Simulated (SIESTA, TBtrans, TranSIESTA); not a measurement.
# Fe chain with one bond drawn out by 2.0 Å: electron transport, part 3 of 5

Aim: the current through Fe chain with one bond drawn out by 2.0 Å as the bias grows, with the potential solved under bias. The current runs along the third cell vector; the first and last atoms are layers of the leads.

SIESTA 5.4.2, TranSIESTA 5.4.2 and TBtrans 5.4.2; LDA, numerical atomic orbitals (DZP), PseudoDojo norm-conserving files converted to PSML; Green functions with half-infinite leads (the session's first sound run).

So far. Step 2 (One principal layer of the lead): SIESTA lists orbital radii in bohr. The longest on the lead's atoms, 6.52 bohr, is 3.45 Å, so two such orbitals overlap up to 6.90 Å; the nearest atoms of layers two apart are 11.30 Å apart. The projectors of the pseudopotentials let the Hamiltonian reach a little farther than the overlap. Step 3 (The junction at zero bias): The open region is not held to a fixed charge; it ends 0.0057 electron under neutrality, which is small.

### 4. T(E) at 0 V

This step: LDA, numerical atomic orbitals (DZP), PseudoDojo norm-conserving files converted to PSML; open system by non-equilibrium Green functions (TBtrans 5.4.2).

T(E) comes from the Green function of the saved Hamiltonian with both leads attached, energy by energy.

File TBT.fdf:

```
TS.Voltage 0 eV
%block TBT.k
  1 0 0 0.0
  0 1 0 0.0
  0 0 1 0.0
%endblock TBT.k
%block TBT.Contour.line
  from -2.0125 eV to 2.0125 eV
  delta 0.025 eV
  method mid-rule
%endblock TBT.Contour.line
TBT.T.Bulk true
TBT.DOS.Gf true
TBT.T.Eig 3
TBT.Elecs.Eta 0.0001 eV
TBT.DOS.A true
TBT.Current.Orb true
%include DEV.fdf
```

Command:

```
OMP_NUM_THREADS=1 mpirun -n 4 tbtrans TBT.fdf > main.tbt0.out
```

Output:

```text
[set-up: chosen lines alone; mixer, timer, moment and ruler lines and repeats of a warning are left out throughout]
                           *  WELCOME TO TBtrans  *
reinit: Reading from file TBT.fdf
reinit: System Label: DEV
tbt: Number of transport k-points = 1
tbt: Electronic temperature (reference)             =  300.0000 K
tbt: No applied bias
tbt:           >> Electrodes <<
tbt: >> Left
tbt:   Chemical shift                               =    0.000000 eV
tbt:   Electronic temperature                       =  300.000000 K
tbt:   Electrode self-energy imaginary Eta          =  0.1000E-03 eV
tbt: >> Right
tbt:   Chemical shift                               =    0.000000 eV
tbt:   Electronic temperature                       =  300.000000 K
tbt:   Electrode self-energy imaginary Eta          =  0.1000E-03 eV
ts:              >> TBtrans contour <<
 Left principal cell is perfect!
 Right principal cell is perfect!
Region (4): [A]-device
  [ 5 -- 8 ]
  [ 1 -- 4 ]
  [ 5 -- 6 ]
  [ 9 -- 12 ]
  [ 7 -- 8 ]
Region (3): [TRI] device region
tbt: [memory] sum of electrode and sparse: 835.602 kB
tbt: Estimated file size of DEV.TBT_UP.nc: 2.291 MB
[...]
Currents (ensure entire Fermi function window):
Left -> Right, V [V] / I [A]:  0.00000     V /  0.00000     A
Left -> Right, V [V] / P [W]:  0.00000     V /  0.00000     W
[...]
tbt: Estimated file size of DEV.TBT_DN.nc: 2.291 MB
[...]
Currents (ensure entire Fermi function window):
Left -> Right, V [V] / I [A]:  0.00000     V /  0.00000     A
Left -> Right, V [V] / P [W]:  0.00000     V /  0.00000     W
```

It took 4.2 s on 4 MPI ranks of Arm Neoverse V2, shared host; peak memory 0.18 GiB.

Numbers from this step:

```
transmission of spin up   : 0.4726
transmission of spin down : 0.3618
open channels, spin up    : 0.9998
open channels, spin down  : 3.998
conductance               : 0.4173 G₀
thermopower               : -3.328 μV/K
```

Each spin. Table of transmission by energy, zero at the Fermi level:

| energy (eV) | up | down |
| --- | --- | --- |
| -2.000 | 0.208 | 0.0775 |
| -1.900 | 0.226 | 0.0856 |
| -1.800 | 0.242 | 0.0941 |
| -1.700 | 0.258 | 0.103 |
| -1.600 | 0.273 | 0.113 |
| -1.500 | 0.287 | 0.124 |
| -1.400 | 0.300 | 0.135 |
| -1.300 | 0.312 | 0.148 |
| -1.200 | 0.325 | 0.162 |
| -1.100 | 0.332 | 0.177 |
| -1.000 | 0.341 | 0.195 |
| -0.900 | 0.352 | 0.218 |
| -0.800 | 0.363 | 0.237 |
| -0.700 | 0.375 | 0.252 |
| -0.600 | 0.387 | 0.266 |
| -0.500 | 0.399 | 0.279 |
| -0.400 | 0.412 | 0.292 |
| -0.300 | 0.426 | 0.307 |
| -0.200 | 0.441 | 0.323 |
| -0.100 | 0.456 | 0.342 |
| 0.000 | 0.473 | 0.362 |
| 0.100 | 0.490 | 0.384 |
| 0.200 | 0.509 | 0.407 |
| 0.300 | 0.528 | 0.432 |
| 0.400 | 0.549 | 0.458 |
| 0.500 | 0.572 | 0.485 |
| 0.600 | 0.595 | 0.512 |
| 0.700 | 0.620 | 0.540 |
| 0.800 | 0.647 | 0.568 |
| 0.900 | 0.674 | 0.596 |
| 1.000 | 0.703 | 0.624 |
| 1.100 | 0.732 | 0.651 |
| 1.200 | 0.786 | 0.678 |
| 1.300 | 0.839 | 0.703 |
| 1.400 | 0.887 | 0.725 |
| 1.500 | 0.931 | 0.737 |
| 1.600 | 0.972 | 0.755 |
| 1.700 | 1.01 | 0.804 |
| 1.800 | 1.05 | 0.891 |
| 1.900 | 1.08 | 0.951 |
| 2.000 | 1.10 | 0.993 |

Mulliken DOS an atom, spin up over height of the atomic layer and energy from the Fermi level.

Ten even steps from '_' (0.07 states/eV) to '@' (1.91 states/eV), each cell a mean:
```
::----::
--------
--------
--::::--
::....::
________
________
________
________
________
________
________
________
________
________
________
________
**....**
@@----@@
@@----@@
%%====%%
**++++**
```
Columns: height of the atomic layer (Å) from 10.2 to 18.9 (not evenly spaced); rows upwards: energy from the Fermi level (eV) from -2 to 2.

Mulliken DOS an atom, spin down over height of the atomic layer and energy from the Fermi level.

Ten even steps from '0' (0.1 states/eV) to '9' (8.9 states/eV), each cell a mean:
```
0000
0000
0000
1001
1001
1111
1111
0110
6226
2332
3993
0110
0110
1111
2112
3113
1001
0000
0000
0000
0000
0000
```
Columns: height of the atomic layer (Å) from 10.2 to 18.9 (not evenly spaced); rows upwards: energy from the Fermi level (eV) from -2 to 2.

Each spin. Table of open channels of the lead by energy, zero at the Fermi level:

| energy (eV) | up | down |
| --- | --- | --- |
| -2.000 | 4.00 | 1.000 |
| -1.800 | 4.00 | 1.000 |
| -1.600 | 4.00 | 1.000 |
| -1.400 | 4.00 | 1.000 |
| -1.200 | 3.99 | 1.000 |
| -1.000 | 1.000 | 2.99 |
| -0.800 | 1.000 | 4.00 |
| -0.600 | 1.000 | 4.00 |
| -0.400 | 1.000 | 4.00 |
| -0.200 | 1.000 | 4.00 |
| 0.000 | 1.000 | 4.00 |
| 0.200 | 1.000 | 5.99 |
| 0.400 | 1.000 | 5.99 |
| 0.600 | 1.000 | 4.00 |
| 0.800 | 1.000 | 4.00 |
| 1.000 | 1.000 | 4.00 |
| 1.200 | 3.00 | 4.00 |
| 1.400 | 3.00 | 4.00 |
| 1.600 | 3.00 | 3.00 |
| 1.800 | 3.00 | 3.00 |
| 2.000 | 3.00 | 3.00 |

The density of states has structure finer than the step of the table below, so its rows give means over 0.2 eV, whole bins alone (the curve runs from -2 to 2 eV). Peaks (eV: height): up -1.48: 5.24, 1.57: 2.72; down 0.05: 69.7, 0.47: 20.6.

Each spin; device region. The density of states by energy, zero at the Fermi level; means over each step; values in states/eV:

| energy (eV) | up | down |
| --- | --- | --- |
| -1.8 | 4.90 | 0.591 |
| -1.6 | 5.16 | 0.553 |
| -1.4 | 5.15 | 0.525 |
| -1.2 | 3.29 | 0.508 |
| -1.0 | 0.488 | 4.52 |
| -0.8 | 0.470 | 8.49 |
| -0.6 | 0.454 | 7.45 |
| -0.4 | 0.443 | 5.78 |
| -0.2 | 0.434 | 4.55 |
| 0.0 | 0.428 | 16.7 |
| 0.2 | 0.424 | 12.2 |
| 0.4 | 0.423 | 17.1 |
| 0.6 | 0.425 | 6.24 |
| 0.8 | 0.428 | 4.18 |
| 1.0 | 0.434 | 4.45 |
| 1.2 | 1.80 | 4.54 |
| 1.4 | 2.61 | 4.18 |
| 1.6 | 2.71 | 2.33 |
| 1.8 | 2.64 | 1.65 |

The eigenchannel transmission by energy, zero at the Fermi level:

| energy (eV) | channel 1 up | channel 2 up | channel 3 up | channel 1 down | channel 2 down | channel 3 down |
| --- | --- | --- | --- | --- | --- | --- |
| -2.000 | 0.206 | 7.4e-4 | 7.4e-4 | 0.0775 | 4.8e-13 | 0 |
| -1.800 | 0.240 | 8.7e-4 | 8.7e-4 | 0.0941 | 5.0e-13 | 0 |
| -1.600 | 0.271 | 9.5e-4 | 9.5e-4 | 0.113 | 6.2e-13 | 0 |
| -1.400 | 0.298 | 8.8e-4 | 8.8e-4 | 0.135 | 1.1e-12 | 0 |
| -1.200 | 0.324 | 4.1e-4 | 4.1e-4 | 0.162 | 4.6e-12 | 1.3e-13 |
| -1.000 | 0.341 | 6.7e-12 | 6.7e-12 | 0.195 | 1.8e-4 | 1.8e-4 |
| -0.800 | 0.363 | 6.4e-13 | 6.4e-13 | 0.224 | 0.00993 | 0.00118 |
| -0.600 | 0.387 | 2.6e-13 | 2.1e-13 | 0.250 | 0.0141 | 0.00116 |
| -0.400 | 0.412 | 2.5e-13 | 1.2e-13 | 0.279 | 0.0125 | 6.3e-4 |
| -0.200 | 0.441 | 2.5e-13 | 9.6e-14 | 0.314 | 0.00944 | 2.2e-4 |
| 0.000 | 0.473 | 2.4e-13 | 1.1e-13 | 0.355 | 0.00677 | 2.3e-5 |
| 0.200 | 0.509 | 2.3e-13 | 1.6e-13 | 0.402 | 0.00488 | 2.7e-5 |
| 0.400 | 0.549 | 3.4e-13 | 3.4e-13 | 0.454 | 0.00363 | 2.6e-4 |
| 0.600 | 0.595 | 1.0e-12 | 1.0e-12 | 0.508 | 0.00277 | 8.1e-4 |
| 0.800 | 0.647 | 5.4e-12 | 5.4e-12 | 0.562 | 0.00215 | 0.00184 |
| 1.000 | 0.703 | 1.0e-10 | 1.0e-10 | 0.615 | 0.00359 | 0.00359 |
| 1.200 | 0.763 | 0.0117 | 0.0117 | 0.664 | 0.00627 | 0.00627 |
| 1.400 | 0.825 | 0.0308 | 0.0308 | 0.704 | 0.00992 | 0.00992 |
| 1.600 | 0.887 | 0.0428 | 0.0428 | 0.728 | 0.0133 | 0.0133 |
| 1.800 | 0.942 | 0.0517 | 0.0517 | 0.862 | 0.0149 | 0.0149 |
| 2.000 | 0.984 | 0.0591 | 0.0591 | 0.941 | 0.0259 | 0.0259 |

The conductance is 0.417 G0. By hand: With G0 = 2e²/h = 77.48 µS, G = 0.417 × 77.48 µS = 32.3 µS, a resistance of 30.9 kΩ.

[end of part 3 of 5]

[Logs are printed without paths, hosts, clocks, repeated set-up lines and the standing remarks that a program may print on its own settings, such as how far it seeks lower states.]

[Hosts, paths, dates, database ids (printed as entryN), source tags and the programs' standing remarks are cut or masked in the printed files.]

[The hand estimate by Mott's formula is printed only where it lies within 25 % of the full integral.]
